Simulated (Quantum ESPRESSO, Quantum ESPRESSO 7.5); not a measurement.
**puckered GeSe, 1 layer: a series in strain along the second axis**

Aim: how the results for puckered GeSe, 1 layer change with strain along the second axis.

Program: Quantum ESPRESSO 7.5. Level of theory: plane-wave DFT, PBE, GBRV ultrasoft pseudopotentials. Results are calculated unless marked as measured.

**1. The structure**

The cell holds 4 atoms: 2 Ge and 2 Se. Cell: a = 4.260 Å, b = 3.980 Å, c = 17.596 Å, α = 90.0°, β = 90.0°, γ = 90.0°. It derives from GeSe. Vacuum lies along c.

Set-up: Cell and atoms are first relaxed; each strained cell is then held, the other axis too, and the atoms relax in it. A periodic run with 15 Å of vacuum in the starting cell gives the vacuum levels, and bands follow along a path.

Members -2, -1, 0, 1 and 2 took the same steps and show in the table alone.

**2. Variable-cell relaxation of the reference**

What the set-up leaves free in this member is relaxed.

Contents of ref.relax.in:

```
&control
  prefix = 'ref.relax'
  outdir = './out'
  pseudo_dir = './pseudo'
  nstep = 80
  forc_conv_thr = 0.0004
  calculation = 'vc-relax'
  etot_conv_thr = 1e-06
/
&system
  ibrav = 0
  nat = 4
  ntyp = 2
  ecutwfc = 50
  ecutrho = 250
  occupations = 'smearing'
  smearing = 'fd'
  degauss = 0.004
/
&electrons
  conv_thr = 1e-09
  mixing_beta = 0.4
  electron_maxstep = 120
  mixing_mode = 'plain'
/
&ions
/
&cell
  cell_dofree = '2Dxy'
  press_conv_thr = 0.3
/
ATOMIC_SPECIES
  Ge  72.6300  ge_pbe_v1.4.uspp.F.UPF
  Se  78.9710  se_pbe_v1.uspp.F.UPF
CELL_PARAMETERS angstrom
  4.26000000000000 0.00000000000000 0.00000000000000
  0.00000000000000 3.98000000000000 0.00000000000000
  0.00000000000000 0.00000000000000 17.59600000000000
ATOMIC_POSITIONS crystal
  Ge  0.060000000000 0.000000000000 0.426233234826
  Se  0.440000000000 0.500000000000 0.431916344624
  Se  0.940000000000 0.000000000000 0.568083655376
  Ge  0.560000000000 0.500000000000 0.573766765174
K_POINTS automatic
  8 8 1 0 0 0
```

Launch:

```console
$ OMP_NUM_THREADS=1 mpirun -n 4 pw.x -nk 4 -in ref.relax.in > ref.relax.out
```

Log:

```text
Program PWSCF v.7.5 starts
[citation notice left out]

     Parallel version (MPI & OpenMP), running on       4 processor cores
     Number of MPI processes:                 4
     Threads/MPI process:                     1

     MPI processes distributed on     1 nodes
[...]
Current dimensions of program PWSCF are:
     Max number of different atomic species (ntypx) = 10
     Max number of k-points (npk) =  40000
     Max angular momentum in pseudopotentials (lmaxx) =  4
     Message from routine setup:
     using ibrav=0 with symmetry is DISCOURAGED, use correct ibrav instead

     K-points division:     npool     =       4
     Subspace diagonalization in iterative solution of the eigenvalue problem:
     a serial algorithm will be used

     G-vector sticks info
     --------------------
     sticks:   dense  smooth     PW     G-vecs:    dense   smooth      PW
     Sum        1201     953    281               134275    96097   15161

     Using Slab Decomposition

     bravais-lattice index     =            0
     lattice parameter (alat)  =       8.0502  a.u.
     unit-cell volume          =    2013.2756 (a.u.)^3
     number of atoms/cell      =            4
     number of atomic types    =            2
     number of electrons       =        40.00
     number of Kohn-Sham states=           24
     kinetic-energy cutoff     =      50.0000  Ry
     charge density cutoff     =     250.0000  Ry
     scf convergence threshold =      1.0E-09
     mixing beta               =       0.4000
     number of iterations used =            8  plain     mixing
     energy convergence thresh.=      1.0E-06
     force convergence thresh. =      4.0E-04
     press convergence thresh. =      3.0E-01
     Exchange-correlation= SLA  PW   PBE  PBE
                           (   1   4   3   4   0   0   0)
     nstep                     =           80

     celldm(1)=   8.050233  celldm(2)=   0.000000  celldm(3)=   0.000000
     celldm(4)=   0.000000  celldm(5)=   0.000000  celldm(6)=   0.000000

     crystal axes: (cart. coord. in units of alat)
               a(1) = (   1.000000   0.000000   0.000000 )
               a(2) = (   0.000000   0.934272   0.000000 )
               a(3) = (   0.000000   0.000000   4.130516 )

     reciprocal axes: (cart. coord. in units 2 pi/alat)
               b(1) = (  1.000000  0.000000  0.000000 )
               b(2) = (  0.000000  1.070352  0.000000 )
               b(3) = (  0.000000  0.000000  0.242100 )

     PseudoPot. # 1 for Ge read from file:
     ./pseudo/ge_pbe_v1.4.uspp.F.UPF
     Pseudo is Ultrasoft + core correction, Zval = 14.0
     Generated by new atomic code, or converted to UPF format
     Using radial grid of  873 points,  6 beta functions with:
                l(1) =   0
                l(2) =   0
                l(3) =   1
                l(4) =   1
                l(5) =   2
                l(6) =   2
     Q(r) pseudized with  8 coefficients,  rinner =    1.400   1.400   1.400
                                                       1.400   1.400

     PseudoPot. # 2 for Se read from file:
     ./pseudo/se_pbe_v1.uspp.F.UPF
     Pseudo is Ultrasoft + core correction, Zval =  6.0
     Generated by new atomic code, or converted to UPF format
     Using radial grid of  877 points,  6 beta functions with:
                l(1) =   0
                l(2) =   0
                l(3) =   1
                l(4) =   1
                l(5) =   2
                l(6) =   2
     Q(r) pseudized with  8 coefficients,  rinner =    1.300   1.300   1.300
                                                       1.300   1.300

     atomic species   valence    mass     pseudopotential
     Ge               14.00    72.63000     Ge( 1.00)
     Se                6.00    78.97100     Se( 1.00)

      4 Sym. Ops. (no inversion) found ( 2 have fractional translation)

   Cartesian axes

     site n.     atom                  positions (alat units)
         1        Ge     tau(   1) = (   0.0600000   0.0000000   1.7605634  )
         2        Se     tau(   2) = (   0.4400000   0.4671362   1.7840376  )
         3        Se     tau(   3) = (   0.9400000   0.0000000   2.3464789  )
         4        Ge     tau(   4) = (   0.5600000   0.4671362   2.3699531  )

     number of k points=    25  Fermi-Dirac smearing, width (Ry)=  0.0040
                       cart. coord. in units 2pi/alat
        k(    1) = (   0.0000000   0.0000000   0.0000000), wk =   0.0312500
        k(    2) = (   0.0000000   0.1337940   0.0000000), wk =   0.0625000
        k(    3) = (   0.0000000   0.2675879   0.0000000), wk =   0.0625000
        k(    4) = (   0.0000000   0.4013819   0.0000000), wk =   0.0625000
        k(    5) = (   0.0000000  -0.5351759   0.0000000), wk =   0.0312500
        k(    6) = (   0.1250000   0.0000000   0.0000000), wk =   0.0625000
        k(    7) = (   0.1250000   0.1337940   0.0000000), wk =   0.1250000
        k(    8) = (   0.1250000   0.2675879   0.0000000), wk =   0.1250000
        k(    9) = (   0.1250000   0.4013819   0.0000000), wk =   0.1250000
        k(   10) = (   0.1250000  -0.5351759   0.0000000), wk =   0.0625000
[...]
k(   25) = (  -0.5000000  -0.5351759   0.0000000), wk =   0.0312500

     Dense  grid:   134275 G-vectors     FFT dimensions: (  48,  40, 180)

     Smooth grid:    96097 G-vectors     FFT dimensions: (  40,  36, 150)

     Estimated max dynamical RAM per process >     240.59 MB

     Estimated total dynamical RAM >     864.01 MB

     Initial potential from superposition of free atoms

     starting charge      39.9981, renormalised to      40.0000

     negative rho (up, down):  2.141E-04 0.000E+00
     Starting wfcs are   26 randomized atomic wfcs

     total cpu time spent up to now is        3.8 secs

     per-process dynamical memory:   124.7 Mb

     Self-consistent Calculation

     iteration #  1     ecut=    50.00 Ry     beta= 0.40
     Davidson diagonalization with overlap
     ethr =  1.00E-02,  avg # of iterations =  2.3

     Threshold (ethr) on eigenvalues was too large:
     Diagonalizing with lowered threshold

     Davidson diagonalization with overlap
     ethr =  1.90E-04,  avg # of iterations =  2.5

     negative rho (up, down):  2.279E-04 0.000E+00

     total cpu time spent up to now is       16.3 secs

     total energy              =    -514.54747228 Ry
     estimated scf accuracy    <       0.07487012 Ry

     iteration #  2     ecut=    50.00 Ry     beta= 0.40
[...]
negative rho (up, down):  2.730E-04 0.000E+00

[...]
total   stress  (Ry/bohr**3)                   (kbar)     P=        4.92
   0.00006370   0.00000000   0.00000000            9.37        0.00        0.00
   0.00000000   0.00002736   0.00000000            0.00        4.02        0.00
   0.00000000   0.00000000   0.00000931            0.00        0.00        1.37

     Energy error            =      1.8E-03 Ry
     Gradient error          =      1.5E-02 Ry/Bohr
     Cell gradient error     =      9.4E+00 kbar

     number of scf cycles    =   2
     number of bfgs steps    =   1

     enthalpy           old  =    -514.5588285707 Ry
     enthalpy           new  =    -514.5605917986 Ry

     CASE: enthalpy          _new < enthalpy          _old

     new trust radius        =       0.0223049607 bohr
     new conv_thr            =       0.0000000004 Ry

     new unit-cell volume =   2025.77528 a.u.^3 (   300.18893 Ang^3 )
     density =      1.67721 g/cm^3

CELL_PARAMETERS (angstrom)
   4.277972633   0.000000000   0.000000000
   0.000000000   3.987885777   0.000000000
   0.000000000   0.000000000  17.596000000

ATOMIC_POSITIONS (crystal)
Ge               0.0549256141        0.0000000000        0.4261947866
Se               0.4450743859        0.5000000000        0.4315642942
Se               0.9450743859        0.0000000000        0.5684357058
Ge               0.5549256141        0.5000000000        0.5738052134

[...]
NEW-OLD atomic charge density approx. for the potential
     New effective cutoffs (rho, wfc):  249.75   49.98

     negative rho (up, down):  3.910E-04 0.000E+00

     total cpu time spent up to now is      141.9 secs

     per-process dynamical memory:   132.9 Mb

     Self-consistent Calculation

     iteration #  1     ecut=    50.00 Ry     beta= 0.40
     Davidson diagonalization with overlap
     ethr =  1.00E-06,  avg # of iterations =  5.1

     negative rho (up, down):  3.889E-04 0.000E+00

     total cpu time spent up to now is      152.7 secs

     total energy              =    -514.56201616 Ry
     estimated scf accuracy    <       0.00006426 Ry

[...]
iteration #  7     ecut=    50.00 Ry     beta= 0.40
[...]
negative rho (up, down):  3.893E-04 0.000E+00

[...]
End of self-consistent calculation

[...]
the Fermi energy is    -0.4360 ev

!    total energy              =    -514.56203403 Ry
     estimated scf accuracy    <          1.4E-10 Ry
     smearing contrib. (-TS)   =      -0.00000004 Ry
     internal energy E=F+TS    =    -514.56203399 Ry

     The total energy is F=E-TS. E is the sum of the following terms:
     one-electron contribution =   -1269.30718911 Ry
     hartree contribution      =     654.34793292 Ry
     xc contribution           =    -175.79416933 Ry
     ewald contribution        =     276.19139153 Ry

     convergence has been achieved in   7 iterations

     negative rho (up, down):  3.893E-04 0.000E+00

     Forces acting on atoms (cartesian axes, Ry/au):

     atom    1 type  1   force =    -0.01055415    0.00000000    0.00151333
     atom    2 type  2   force =     0.01055415    0.00000000   -0.00419639
     atom    3 type  2   force =     0.01055415    0.00000000    0.00419639
     atom    4 type  1   force =    -0.01055415   -0.00000000   -0.00151333

     Total force =     0.022031     Total SCF correction =     0.000020

     Computing stress (Cartesian axis) and pressure

     negative rho (up, down):  3.893E-04 0.000E+00
          total   stress  (Ry/bohr**3)                   (kbar)     P=        3.26
   0.00004724   0.00000000   0.00000000            6.95        0.00        0.00
   0.00000000   0.00001458   0.00000000            0.00        2.15        0.00
   0.00000000   0.00000000   0.00000470            0.00        0.00        0.69

     Energy error            =      1.4E-03 Ry
     Gradient error          =      1.1E-02 Ry/Bohr
     Cell gradient error     =      6.9E+00 kbar

     number of scf cycles    =   3
     number of bfgs steps    =   2

     enthalpy           old  =    -514.5605917986 Ry
     enthalpy           new  =    -514.5620340303 Ry

     CASE: enthalpy          _new < enthalpy          _old

     new trust radius        =       0.0335257603 bohr
     new conv_thr            =       0.0000000003 Ry

     new unit-cell volume =   2035.12434 a.u.^3 (   301.57431 Ang^3 )
     density =      1.66950 g/cm^3

CELL_PARAMETERS (angstrom)
   4.292608067   0.000000000   0.000000000
   0.000000000   3.992630836   0.000000000
   0.000000000   0.000000000  17.596000000

ATOMIC_POSITIONS (crystal)
Ge               0.0510320204        0.0000000000        0.4262873481
Se               0.4489679796        0.5000000000        0.4312172042
Se               0.9489679796        0.0000000000        0.5687827958
Ge               0.5510320204        0.5000000000        0.5737126519

[...]
NEW-OLD atomic charge density approx. for the potential
     New effective cutoffs (rho, wfc):  249.68   49.97

     negative rho (up, down):  3.963E-04 0.000E+00

     total cpu time spent up to now is      200.6 secs

     per-process dynamical memory:   132.9 Mb

[...]
!    total energy              =    -514.56334202 Ry
[...]
Total force =     0.011352     Total SCF correction =     0.000030
[...]
number of bfgs steps    =   3
[...]
new trust radius        =       0.0308290115 bohr
[...]
!    total energy              =    -514.56380545 Ry
[...]
Total force =     0.007801     Total SCF correction =     0.000017
[...]
number of bfgs steps    =   4
[...]
new trust radius        =       0.0095060174 bohr
[...]
!    total energy              =    -514.56389788 Ry
[...]
Total force =     0.007987     Total SCF correction =     0.000039
[...]
number of bfgs steps    =   5
[...]
new trust radius        =       0.0104606569 bohr
[...]
!    total energy              =    -514.56400822 Ry
[...]
Total force =     0.008053     Total SCF correction =     0.000025
[...]
number of bfgs steps    =   6
[...]
new trust radius        =       0.0156931780 bohr
[...]
!    total energy              =    -514.56510471 Ry
[...]
Total force =     0.000531     Total SCF correction =     0.000003
[...]
number of bfgs steps    =  24
[...]
new trust radius        =       0.0041121700 bohr
[...]
!    total energy              =    -514.56510577 Ry
[...]
Total force =     0.000383     Total SCF correction =     0.000006
[...]
number of bfgs steps    =  25
[...]
new trust radius        =       0.0045051536 bohr
[...]
Self-consistent Calculation

     iteration #  1     ecut=    50.00 Ry     beta= 0.40
     Davidson diagonalization with overlap
     ethr =  1.00E-06,  avg # of iterations =  2.0

     Threshold (ethr) on eigenvalues was too large:
     Diagonalizing with lowered threshold

     Davidson diagonalization with overlap
     ethr =  5.02E-10,  avg # of iterations =  5.2

     negative rho (up, down):  4.006E-04 0.000E+00

     total cpu time spent up to now is     1535.0 secs

     total energy              =    -514.56510770 Ry
     estimated scf accuracy    <       0.00000017 Ry

[...]
iteration #  4     ecut=    50.00 Ry     beta= 0.40
[...]
negative rho (up, down):  4.006E-04 0.000E+00

[...]
total energy              =    -514.56510773 Ry
     estimated scf accuracy
[key lines of the parts left out:]
the Fermi energy is    -0.3137 ev
convergence has been achieved in   5 iterations
```

Elapsed: 31 min, on 4 MPI ranks of Arm Neoverse N1, shared host; peak memory 1 GiB; 2.1 h of CPU time.

Relaxation path (22 of 32):

```csv
step,energy less that of the first step (eV),largest force (eV/Å),volume (Å³)
1,0.0000,0.5204,298.34
2,-0.0240,0.4063,299.23
4,-0.0614,0.1461,301.57
5,-0.0677,0.1224,302.74
7,-0.0705,0.1202,303.03
8,-0.0727,0.1102,303.04
10,-0.0798,0.1052,302.65
11,-0.0830,0.0889,301.93
13,-0.0847,0.0358,301.10
14,-0.0849,0.0257,301.07
16,-0.0850,0.0057,301.06
17,-0.0850,0.0057,301.04
19,-0.0851,0.0069,300.92
20,-0.0851,0.0077,300.81
22,-0.0852,0.0097,300.41
23,-0.0853,0.0102,300.07
25,-0.0854,0.0077,299.25
26,-0.0854,0.0055,299.18
28,-0.0854,0.0066,299.29
29,-0.0855,0.0064,299.46
31,-0.0855,0.0012,299.56
32,-0.0856,0.0012,299.56
```

```csv
cell as run,before,after,change
a (Å),4.260,4.287,+0.6 %
b (Å),3.980,3.971,-0.2 %
```

The atoms that moved most (Å, along periodic axes as changes of fractional coordinates times the final cell, across vacuum about the mean position):

```csv
atom,dx,dy,dz,length
Se2,0.069,0.000,-0.101,0.122
Se3,0.069,0.000,0.101,0.122
Ge4,-0.069,0.000,-0.085,0.110
Ge1,-0.069,0.000,0.085,0.110
```

 The last row is no step: it is a fresh SCF in the final cell with a new plane-wave basis, -0 meV from the row before.

Numbers from this step:

- free energy: -7001.0151 eV
- Fermi energy: -0.3265 eV

(Continued in part 2 of 6.)

[Logs are printed without paths, hosts, clocks, repeated set-up lines and the standing remarks that a program may print on its own settings, such as how far it seeks lower states.]

[Hosts, paths, dates, database ids (printed as entryN), source tags and the programs' standing remarks are cut or masked in the printed files.]

[Maps of the electrostatic potential energy from the unnamed code leave out the sawtooth potential of an applied field or a dipole correction, so their vacuum need not be flat; planar profiles and work functions include it.]
